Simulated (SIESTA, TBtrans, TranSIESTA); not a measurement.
# Rh(111) with the stacking steps - + - + -: electron transport, part 3 of 3

A study of how the conductance of Rh(111) with the stacking steps - + - + - changes with the level of theory. The current runs along the third cell vector; the first and last atoms are layers of the leads.

SIESTA 5.4.2, TranSIESTA 5.4.2 and TBtrans 5.4.2; PBE, numerical atomic orbitals (DZP), PseudoDojo norm-conserving files converted to PSML; other levels are named step by step (the session's first sound run).

So far, transmission at the Fermi level: step 4 (transmission at zero bias, case PBE, DZP) 1.39; step 6 (T(E) at 0 V, case periodic cell) 1.38; step 8 (transmission at zero bias, case two zetas on s and p semicore shells) 1.40.

**9. The junction at zero bias, case functional LDA**

This step: LDA, numerical atomic orbitals (DZP), PseudoDojo norm-conserving files converted to PSML; open system by non-equilibrium Green functions (TranSIESTA 5.4.2).

Changed here: functional LDA. The functional moves the levels of the channel against the Fermi level. The electrode was run again at this level first.

Input file DEV.fdf:

```
SystemLabel DEV
NumberOfAtoms 18
NumberOfSpecies 1
%block ChemicalSpeciesLabel
  1 45 Rh
%endblock ChemicalSpeciesLabel
LatticeConstant 1.0 Ang
%block LatticeVectors
  2.708219 0.000000 0.000000
  1.354109 2.345386 0.000000
  0.000000 0.000000 39.802528
%endblock LatticeVectors
AtomicCoordinatesFormat Ang
%block AtomicCoordinatesAndAtomicSpecies
  0.000000 0.000000 1.105626 1
  1.354109 0.781795 3.316877 1
  2.708219 1.563591 5.528129 1
  0.000000 0.000000 7.739380 1
  1.354109 0.781795 9.950632 1
  2.708219 1.563591 12.161883 1
  1.354109 0.781795 14.373135 1
  2.708219 1.563591 16.584386 1
  1.354109 0.781795 18.795638 1
  2.708219 1.563591 21.006890 1
  1.354109 0.781795 23.218141 1
  2.708219 1.563591 25.429393 1
  0.000000 0.000000 27.640644 1
  1.354109 0.781795 29.851896 1
  2.708219 1.563591 32.063147 1
  0.000000 0.000000 34.274399 1
  1.354109 0.781795 36.485650 1
  2.708219 1.563591 38.696902 1
%endblock AtomicCoordinatesAndAtomicSpecies
XC.Functional LDA
XC.Authors PW92
PAO.BasisSize DZP
PAO.EnergyShift 0.01 Ry
PAO.SplitNorm 0.15
Mesh.Cutoff 300 Ry
ElectronicTemperature 300 K
Spin non-polarized
MaxSCFIterations 200
SCF.MustConverge true
SCF.DM.Tolerance 0.002
SCF.H.Tolerance 0.03 eV
TS.SCF.DM.Tolerance 0.0001
TS.SCF.H.Tolerance 2.205e-04 Ry
SCF.Mixer.Method Pulay
SCF.Mixer.Weight 0.05
SCF.Mixer.History 10
WriteMullikenPop 1
%block kgrid.MonkhorstPack
  10 0 0 0.0
  0 10 0 0.0
  0 0 2 0.0
%endblock kgrid.MonkhorstPack
%block TS.Elecs
  Left
  Right
%endblock TS.Elecs
%block TS.Elec.Left
  HS ELEC.TSHS
  DM-init bulk
  chemical-potential Left
  semi-inf-direction -A3
  electrode-position 1
  bulk true
  Eta 0.0001 eV
  Out-of-core true
  tbt.Out-of-core false
%endblock TS.Elec.Left
%block TS.Elec.Right
  HS ELEC.TSHS
  DM-init bulk
  chemical-potential Right
  semi-inf-direction +A3
  electrode-position end -1
  bulk true
  Eta 0.0001 eV
  Out-of-core true
  tbt.Out-of-core false
%endblock TS.Elec.Right
%block TS.ChemPots
  Left
  Right
%endblock TS.ChemPots
%block TS.ChemPot.Left
  mu V/2
  contour.eq
    begin
      C-Left
      T-Left
    end
%endblock TS.ChemPot.Left
%block TS.Contour.C-Left
  part circle
  from -100.0 eV + V/2 to -10 kT + V/2
  points 40
  method g-legendre
%endblock TS.Contour.C-Left
%block TS.Contour.T-Left
  part tail
  from prev to inf
  points 10
  method g-fermi
%endblock TS.Contour.T-Left
%block TS.ChemPot.Right
  mu -V/2
  contour.eq
    begin
      C-Right
      T-Right
    end
%endblock TS.ChemPot.Right
%block TS.Contour.C-Right
  part circle
  from -100.0 eV - V/2 to -10 kT - V/2
  points 40
  method g-legendre
%endblock TS.Contour.C-Right
%block TS.Contour.T-Right
  part tail
  from prev to inf
  points 10
  method g-fermi
%endblock TS.Contour.T-Right
TS.Elecs.Neglect.Principal true
TS.Contours.Eq.Pole 2.5 eV
%block TS.Contours.nEq
  neq
%endblock TS.Contours.nEq
%block TS.Contour.nEq.neq
  part line
  from -|V|/2 - 5 kT to |V|/2 + 5 kT
  delta 0.02 eV
  method mid-rule
%endblock TS.Contour.nEq.neq
Diag.ParallelOverK true
SaveElectrostaticPotential true
DM.UseSaveDM true
SolutionMethod transiesta
TS.Voltage 0 eV
TS.SCF.dQ.Converge false
TS.Contours.nEq.Eta 0.005 eV
```

Launch:

```console
> OMP_NUM_THREADS=1 mpirun -n 4 siesta DEV.fdf > lda.scf0.out
```

The log of the run:

```text
[...]
initatomlists: Number of atoms, orbitals, and projectors:     18   342   324
siesta: k-grid: Number of k-points = 116
ts: Voltage                                         =    0.0000 Volts
Attempting to read DM, EDM from TSDE file... Failed...
Attempting to read DM from file... Failed...
InitMesh: MESH = 30 x 30 x 432 = 388800
[...]
iscf     Eharris(eV)        E_KS(eV)     FreeEng(eV)     dDmax    Ef(eV) dHmax(eV)
[...]
ts-scf:   20   -64858.144127   -64858.147747   -64858.147747  0.000070 -4.671051  0.004734
[...]
ts-scf:   22   -64858.145109   -64858.147519   -64858.147519  0.000076 -4.671051  0.003143
ts-q:   203.452    50.452     0.547    50.452     0.548 -0.412E-03
ts-scf:   23   -64858.144485   -64858.146039   -64858.146039  0.000047 -4.671051  0.001223
[...]
SCF Convergence by DM+H criterion
max |DM_out - DM_in|         :     0.0000473873
max |H_out - H_in|      (eV) :     0.0012227070
     Q(TS) - Q(dev)          :    -0.0004121713
SCF cycle converged after 23 iterations
Total charge                  [Q]  :    305.99959
Excess charge                [dQ]  : -4.12171E-04
siesta:         Total =  -57447.539789
siesta:         Fermi =      -4.671051
Job completed
```

The job ended after 6.8 min (4 MPI ranks of Arm Neoverse V1, shared host; peak memory 1.1 GiB).

The open region is not held to a fixed charge; it ends 4.1e-4 electron under neutrality, which is small.

**10. T(E) at 0 V, case functional LDA**

This step: LDA, numerical atomic orbitals (DZP), PseudoDojo norm-conserving files converted to PSML; open system by non-equilibrium Green functions (TBtrans 5.4.2).

Input file TBT.fdf:

```
TS.Voltage 0 eV
%block TBT.k
  18 0 0 0.0
  0 18 0 0.0
  0 0 1 0.0
%endblock TBT.k
%block TBT.Contour.line
  from -1.02 eV to 1.02 eV
  delta 0.04 eV
  method mid-rule
%endblock TBT.Contour.line
TBT.T.Bulk true
TBT.DOS.Gf true
TBT.T.Eig 0
TBT.Elecs.Eta 0.0001 eV
%include DEV.fdf
```

Launch:

```console
> OMP_NUM_THREADS=1 mpirun -n 4 tbtrans TBT.fdf > lda.tbt0.out
```

The log of the run:

```text
[set-up: chosen lines alone; mixer, timer, moment and ruler lines and repeats of a warning are left out throughout]
                           *  WELCOME TO TBtrans  *
reinit: Reading from file TBT.fdf
reinit: System Label: DEV
tbt: Number of transport k-points = 164
tbt: Electronic temperature (reference)             =  300.0000 K
tbt: No applied bias
tbt:           >> Electrodes <<
tbt: >> Left
tbt:   Chemical shift                               =    0.000000 eV
tbt:   Electronic temperature                       =  300.000000 K
[...]
tbt:   Electronic temperature                       =  300.000000 K
tbt:   Electrode self-energy imaginary Eta          =  0.1000E-03 eV
ts:              >> TBtrans contour <<
 Left principal cell is perfect!
 Right principal cell is perfect!
Region (12): [A]-device
  [ 4 -- 15 ]
  [ 1 -- 3 ]
  [ 4 -- 6 ]
  [ 16 -- 18 ]
  [ 13 -- 15 ]
Region (5): [TRI] device region
tbt: [memory] sum of electrode and sparse: 6.752 MB
tbt: Estimated file size of DEV.TBT.nc: 11.018 MB
[...]
Currents (ensure entire Fermi function window):
Left -> Right, V [V] / I [A]:  0.00000     V /  0.00000     A
Left -> Right, V [V] / P [W]:  0.00000     V /  0.00000     W
```

The job ended after 67 s (4 MPI ranks; peak memory 0.2 GiB).

One spin. The transmission by energy, zero at the Fermi level:

energy (eV), transmission and a bar from the least value:
```
   -1.000       1.20 #######################
   -0.960       1.18 ######################
   -0.880       1.14 #####################
   -0.840       1.14 #####################
   -0.800       1.13 #####################
   -0.720       1.14 #####################
   -0.680       1.16 #####################
   -0.640       1.14 #####################
   -0.560       1.21 #######################
   -0.520       1.26 ########################
   -0.480       1.31 ##########################
   -0.440       1.27 #########################
   -0.400       1.25 ########################
   -0.360       1.27 #########################
   -0.280       1.22 #######################
   -0.240       1.25 ########################
   -0.200       1.22 #######################
   -0.120       1.30 ##########################
   -0.080       1.36 ############################
   -0.040       1.34 ###########################
    0.000       1.39 #############################
    0.040       1.43 ##############################
    0.080       1.36 ############################
    0.120       1.37 ############################
    0.200       1.43 ##############################
    0.240       1.28 #########################
    0.280       1.30 ##########################
    0.360       1.11 ####################
    0.400       1.08 ###################
    0.440       1.07 ###################
    0.520       0.97 ################
    0.560       0.86 ############
    0.640       0.61 #####
    0.680       0.57 ###
    0.720       0.51 #
    0.800       0.52 ##
    0.840       0.47 
    0.880       0.47 
    0.960       0.51 #
    1.000       0.51 #
```

The conductance is 1.38 G0, 0.58 % over that of the case PBE, DZP. Per area that is a resistance of 5.9e-4 Ω µm², or 0.143 fΩ m² once the contact resistance of the lead's 1.818 channels (thermal mean) is taken off.

**11. Self-consistent junction, 0 V, case basis TZP, energy shift 0.002 Ry**

This step: PBE, numerical atomic orbitals (TZP), PseudoDojo norm-conserving files converted to PSML; open system by non-equilibrium Green functions (TranSIESTA 5.4.2).

Changed here: basis TZP, energy shift 0.002 Ry. A smaller basis is cheaper as a rule and a larger one more complete; the conductance shows what that is worth. The electrode was run again at this level first.

Edit DEV.fdf of step 9 so:

```diff
@@ -33,6 +33,6 @@
 %endblock AtomicCoordinatesAndAtomicSpecies
-XC.Functional LDA
-XC.Authors PW92
-PAO.BasisSize DZP
-PAO.EnergyShift 0.01 Ry
+XC.Functional GGA
+XC.Authors PBE
+PAO.BasisSize TZP
+PAO.EnergyShift 0.002 Ry
 PAO.SplitNorm 0.15
```

Launch:

```console
> OMP_NUM_THREADS=1 mpirun -n 4 siesta DEV.fdf > long.scf0.out
```

The log of the run:

```text
[...]
initatomlists: Number of atoms, orbitals, and projectors:     18   450   324
siesta: k-grid: Number of k-points = 116
ts: Voltage                                         =    0.0000 Volts
Attempting to read DM, EDM from TSDE file... Failed...
Attempting to read DM from file... Failed...
InitMesh: MESH = 30 x 30 x 432 = 388800
[...]
iscf     Eharris(eV)        E_KS(eV)     FreeEng(eV)     dDmax    Ef(eV) dHmax(eV)
[...]
ts-scf:   45   -64924.173424   -64924.179509   -64924.179509  0.000356 -6.048787  0.003622
[...]
ts-scf:   47   -64924.182360   -64924.183219   -64924.183219  0.000137 -6.048787  0.000757
ts-q:   203.686    50.685     0.313    50.685     0.315 -0.670E-03
ts-scf:   48   -64924.180925   -64924.182080   -64924.182080  0.000077 -6.048787  0.001263
[...]
SCF Convergence by DM+H criterion
max |DM_out - DM_in|         :     0.0000767152
max |H_out - H_in|      (eV) :     0.0012625761
     Q(TS) - Q(dev)          :    -0.0006698632
SCF cycle converged after 48 iterations
Total charge                  [Q]  :    305.99933
Excess charge                [dQ]  : -6.69863E-04
siesta:         Total =  -57442.674361
siesta:         Fermi =      -6.048787
Job completed
```

It took 27 min on 4 MPI ranks; peak memory 1.7 GiB.

The open region is not held to a fixed charge; it ends 6.7e-4 electron under neutrality, which is small.

**12. Transmission at zero bias, case basis TZP, energy shift 0.002 Ry**

This step: PBE, numerical atomic orbitals (TZP), PseudoDojo norm-conserving files converted to PSML; open system by non-equilibrium Green functions (TBtrans 5.4.2).

TBT.fdf is that of step 10.

Launch:

```console
> OMP_NUM_THREADS=1 mpirun -n 4 tbtrans TBT.fdf > long.tbt0.out
```

The log of the run:

```text
[set-up: chosen lines alone; mixer, timer, moment and ruler lines and repeats of a warning are left out throughout]
                           *  WELCOME TO TBtrans  *
reinit: Reading from file TBT.fdf
reinit: System Label: DEV
tbt: Number of transport k-points = 164
tbt: Electronic temperature (reference)             =  300.0000 K
tbt: No applied bias
tbt:           >> Electrodes <<
tbt: >> Left
tbt:   Chemical shift                               =    0.000000 eV
tbt:   Electronic temperature                       =  300.000000 K
[...]
Overlap          :  S(59,12909)|@R=2 = -0.569E-06
 Right principal cell is extending out with 240 elements:
    Atom 1 connects with atom 3
    Orbital 9 connects with orbital 59
    Hamiltonian value: |H(9,24284)|@R=-2 =  0.513E-03 eV
    Overlap          :  S(9,24284)|@R=-2 = -0.569E-06
Region (12): [A]-device
  [ 4 -- 15 ]
  [ 1 -- 3 ]
  [ 4 -- 7 ]
  [ 16 -- 18 ]
  [ 12 -- 15 ]
Region (4): [TRI] device region
tbt: [memory] sum of electrode and sparse: 20.406 MB
tbt: Estimated file size of DEV.TBT.nc: 14.466 MB
[...]
Currents (ensure entire Fermi function window):
Left -> Right, V [V] / I [A]:  0.00000     V /  0.00000     A
Left -> Right, V [V] / P [W]:  0.00000     V /  0.00000     W
```

Run time: 2.4 min. Hardware: 4 MPI ranks; peak memory 0.25 GiB.

One spin. The transmission by energy, zero at the Fermi level:

| energy (eV) | transmission |
| --- | --- |
| -1.000 | 1.17 |
| -0.920 | 1.18 |
| -0.800 | 1.15 |
| -0.720 | 1.10 |
| -0.600 | 1.15 |
| -0.520 | 1.22 |
| -0.480 | 1.29 |
| -0.440 | 1.26 |
| -0.320 | 1.26 |
| -0.240 | 1.25 |
| -0.160 | 1.22 |
| -0.040 | 1.33 |
| 0.000 | 1.39 |
| 0.040 | 1.40 |
| 0.160 | 1.39 |
| 0.240 | 1.30 |
| 0.320 | 1.25 |
| 0.440 | 1.03 |
| 0.520 | 0.933 |
| 0.600 | 0.694 |
| 0.720 | 0.498 |
| 0.800 | 0.504 |
| 0.920 | 0.497 |
| 1.000 | 0.502 |

The conductance is 1.37 G0, within 0.5 % of that of the case PBE, DZP. Per area that is a resistance of 6.0e-4 Ω µm², or 0.141 fΩ m² once the contact resistance of the lead's 1.788 channels (thermal mean) is taken off.

**13. The ladder of levels**

This step: transmission of one junction over levels of basis, functional and code, with cost (SIESTA post-processed).

The levels are set side by side. They share one geometry, unless a row names other leads, so they differ by the settings that each row names.

Times from shared hosts. Ladder, by row:

| level | program | T at E_F, sum over listed spins | conductance (G0) | r.m.s. of T(E) from the first row | core-minutes, all zero-bias steps |
| --- | --- | --- | --- | --- | --- |
| PBE, DZP | TBtrans | 1.388 | 1.373 | 0 | 38.91 |
| periodic cell | TBtrans | 1.383 | 1.371 | 0.00226 | 20.15 |
| two zetas on s and p semicore shells | TBtrans | 1.401 | 1.376 | 0.02339 | 58.06 |
| functional LDA | TBtrans | 1.391 | 1.381 | 0.01971 | 32.71 |
| basis TZP, energy shift 0.002 Ry | TBtrans | 1.395 | 1.367 | 0.01817 | 121.5 |

1e-10 stands for smaller values and for energies where a level's lead has no channel. The transmission by energy, zero at the Fermi level:

| energy (eV) | PBE, DZP | periodic cell | two zetas on s and p semicore shells | functional LDA | basis TZP, energy shift 0.002 Ry |
| --- | --- | --- | --- | --- | --- |
| -1.000 | 1.20 | 1.20 | 1.19 | 1.20 | 1.17 |
| -0.920 | 1.19 | 1.19 | 1.17 | 1.17 | 1.18 |
| -0.840 | 1.15 | 1.15 | 1.13 | 1.14 | 1.13 |
| -0.760 | 1.13 | 1.14 | 1.11 | 1.12 | 1.12 |
| -0.680 | 1.16 | 1.16 | 1.15 | 1.16 | 1.15 |
| -0.600 | 1.18 | 1.18 | 1.16 | 1.20 | 1.15 |
| -0.520 | 1.24 | 1.25 | 1.23 | 1.26 | 1.22 |
| -0.480 | 1.32 | 1.32 | 1.31 | 1.31 | 1.29 |
| -0.440 | 1.28 | 1.28 | 1.26 | 1.27 | 1.26 |
| -0.360 | 1.26 | 1.25 | 1.26 | 1.27 | 1.29 |
| -0.280 | 1.23 | 1.23 | 1.22 | 1.22 | 1.22 |
| -0.200 | 1.26 | 1.26 | 1.21 | 1.22 | 1.24 |
| -0.120 | 1.30 | 1.29 | 1.28 | 1.30 | 1.25 |
| -0.040 | 1.33 | 1.33 | 1.33 | 1.34 | 1.33 |
| 0.000 | 1.39 | 1.38 | 1.40 | 1.39 | 1.39 |
| 0.040 | 1.41 | 1.41 | 1.42 | 1.43 | 1.40 |
| 0.120 | 1.37 | 1.37 | 1.37 | 1.37 | 1.37 |
| 0.200 | 1.41 | 1.41 | 1.38 | 1.43 | 1.39 |
| 0.280 | 1.28 | 1.28 | 1.29 | 1.30 | 1.28 |
| 0.360 | 1.09 | 1.09 | 1.11 | 1.11 | 1.06 |
| 0.440 | 1.04 | 1.04 | 1.05 | 1.07 | 1.03 |
| 0.520 | 0.942 | 0.948 | 0.970 | 0.972 | 0.933 |
| 0.600 | 0.697 | 0.699 | 0.727 | 0.729 | 0.694 |
| 0.680 | 0.553 | 0.555 | 0.574 | 0.571 | 0.549 |
| 0.760 | 0.492 | 0.492 | 0.505 | 0.503 | 0.501 |
| 0.840 | 0.483 | 0.486 | 0.462 | 0.466 | 0.458 |
| 0.920 | 0.480 | 0.479 | 0.497 | 0.492 | 0.497 |
| 1.000 | 0.506 | 0.506 | 0.510 | 0.512 | 0.502 |

**14. Self-consistent junction, 0 V: lead_nz = 100**

This step: PBE, numerical atomic orbitals (DZP), PseudoDojo norm-conserving files converted to PSML; open system by non-equilibrium Green functions (TranSIESTA 5.4.2).

Changed here: lead nz 100. The lead's k-mesh fixes its Fermi level. The electrode was run again at this level first.

Edit DEV.fdf of step 11 so:

```diff
@@ -35,4 +35,4 @@
 XC.Authors PBE
-PAO.BasisSize TZP
-PAO.EnergyShift 0.002 Ry
+PAO.BasisSize DZP
+PAO.EnergyShift 0.01 Ry
 PAO.SplitNorm 0.15
```

Launch:

```console
> OMP_NUM_THREADS=1 mpirun -n 4 siesta DEV.fdf > dzp.v0.scf0.out
```

The log of the run:

```text
[...]
initatomlists: Number of atoms, orbitals, and projectors:     18   342   324
siesta: k-grid: Number of k-points = 116
ts: Voltage                                         =    0.0000 Volts
Attempting to read DM, EDM from TSDE file... Failed...
Attempting to read DM from file... Failed...
InitMesh: MESH = 30 x 30 x 432 = 388800
[...]
iscf     Eharris(eV)        E_KS(eV)     FreeEng(eV)     dDmax    Ef(eV) dHmax(eV)
[...]
ts-scf:   37   -64903.536347   -64903.535688   -64903.535688  0.000355 -4.414038  0.006196
[...]
ts-scf:   39   -64903.531963   -64903.531014   -64903.531014  0.000068 -4.414038  0.003547
ts-q:   203.493    50.493     0.506    50.493     0.507 -0.607E-03
ts-scf:   40   -64903.530050   -64903.530517   -64903.530517  0.000050 -4.414038  0.002313
[...]
SCF Convergence by DM+H criterion
max |DM_out - DM_in|         :     0.0000502602
max |H_out - H_in|      (eV) :     0.0023131133
     Q(TS) - Q(dev)          :    -0.0006067833
SCF cycle converged after 40 iterations
Total charge                  [Q]  :    305.99939
Excess charge                [dQ]  : -6.06783E-04
siesta:         Total =  -57431.654819
siesta:         Fermi =      -4.414038
Job completed
```

Run time: 8.3 min. Hardware: 4 MPI ranks; peak memory 1.1 GiB.

The open region is not held to a fixed charge; it ends 6.1e-4 electron under neutrality, which is small.

**15. Transmission at zero bias: lead_nz = 100**

This step: PBE, numerical atomic orbitals (DZP), PseudoDojo norm-conserving files converted to PSML; open system by non-equilibrium Green functions (TBtrans 5.4.2).

TBT.fdf is that of step 12.

Launch:

```console
> OMP_NUM_THREADS=1 mpirun -n 4 tbtrans TBT.fdf > dzp.v0.tbt0.out
```

The log of the run:

```text
[set-up: chosen lines alone; mixer, timer, moment and ruler lines and repeats of a warning are left out throughout]
                           *  WELCOME TO TBtrans  *
reinit: Reading from file TBT.fdf
reinit: System Label: DEV
tbt: Number of transport k-points = 164
tbt: Electronic temperature (reference)             =  300.0000 K
tbt: No applied bias
tbt:           >> Electrodes <<
tbt: >> Left
tbt:   Chemical shift                               =    0.000000 eV
tbt:   Electronic temperature                       =  300.000000 K
[...]
tbt:   Electronic temperature                       =  300.000000 K
tbt:   Electrode self-energy imaginary Eta          =  0.1000E-03 eV
ts:              >> TBtrans contour <<
 Left principal cell is perfect!
 Right principal cell is perfect!
Region (12): [A]-device
  [ 4 -- 15 ]
  [ 1 -- 3 ]
  [ 4 -- 6 ]
  [ 16 -- 18 ]
  [ 13 -- 15 ]
Region (5): [TRI] device region
tbt: [memory] sum of electrode and sparse: 6.885 MB
tbt: Estimated file size of DEV.TBT.nc: 11.018 MB
[...]
Currents (ensure entire Fermi function window):
Left -> Right, V [V] / I [A]:  0.00000     V /  0.00000     A
Left -> Right, V [V] / P [W]:  0.00000     V /  0.00000     W
```

Wall time 65 s (4 MPI ranks); peak memory 0.21 GiB.

One spin. Table of transmission by energy, zero at the Fermi level:

| energy (eV) | transmission |
| --- | --- |
| -1.000 | 1.20 |
| -0.920 | 1.19 |
| -0.800 | 1.17 |
| -0.720 | 1.14 |
| -0.600 | 1.18 |
| -0.520 | 1.24 |
| -0.480 | 1.32 |
| -0.440 | 1.28 |
| -0.320 | 1.26 |
| -0.240 | 1.25 |
| -0.160 | 1.24 |
| -0.040 | 1.33 |
| 0.000 | 1.39 |
| 0.040 | 1.41 |
| 0.160 | 1.39 |
| 0.240 | 1.27 |
| 0.320 | 1.25 |
| 0.440 | 1.03 |
| 0.520 | 0.941 |
| 0.600 | 0.697 |
| 0.720 | 0.520 |
| 0.800 | 0.495 |
| 0.920 | 0.480 |
| 1.000 | 0.507 |

The conductance is 1.37 G0, within 0.5 % of that of the case PBE, DZP. Per area that is a resistance of 6.0e-4 Ω µm², or 0.147 fΩ m² once the contact resistance of the lead's 1.822 channels (thermal mean) is taken off.

**16. Results**

| Property | Result |
| --- | --- |
| conductance, PBE, DZP | 1.37 G₀ |
| conductance, periodic cell | 1.37 G₀ |
| conductance, two zetas on s and p semicore shells | 1.38 G₀ |
| conductance, functional LDA | 1.38 G₀ |
| conductance, basis TZP, energy shift 0.002 Ry | 1.37 G₀ |
| conductance, lead nz 100 | 1.37 G₀ |

What this shows: The conductance is 1.37 G0 by PBE, DZP and spans 1.37 (basis TZP, energy shift 0.002 Ry) to 1.38 G0 (functional LDA) over the 5 levels of the ladder counted here; side tests aren't counted. So the choice hardly matters here. In the case PBE, DZP the junction passes 75 % of what the lead's channels allow. Among rungs that give a conductance the cost spans 20 to 122 core-minutes on shared hosts, where costs within about 30 % count as alike and the number of cycles enters too; among the ladder's rungs the cheapest within 10 % of the conductance by PBE, DZP is periodic cell, a match at the Fermi level that need not hold over the whole curve. The geometry stands as built, unrelaxed. The transverse mesh and the energy step were not refined, so the conductance is not shown to be converged. TranSIESTA warns that the electrodes have fewer than the 20 k-points along the current that it recommends. Of the session's 19 records, 5 are not shown: repeated electrode runs and relaxations, cycles of the same form as earlier ones, some side tests of settings, or summaries that rest on unsound runs.

[Logs are printed without paths, hosts, clocks, repeated set-up lines and the standing remarks that a program may print on its own settings, such as how far it seeks lower states.]

[Hosts, paths, dates, database ids (printed as entryN), source tags and the programs' standing remarks are cut or masked in the printed files.]

[The hand estimate by Mott's formula is printed only where it lies within 25 % of the full integral.]
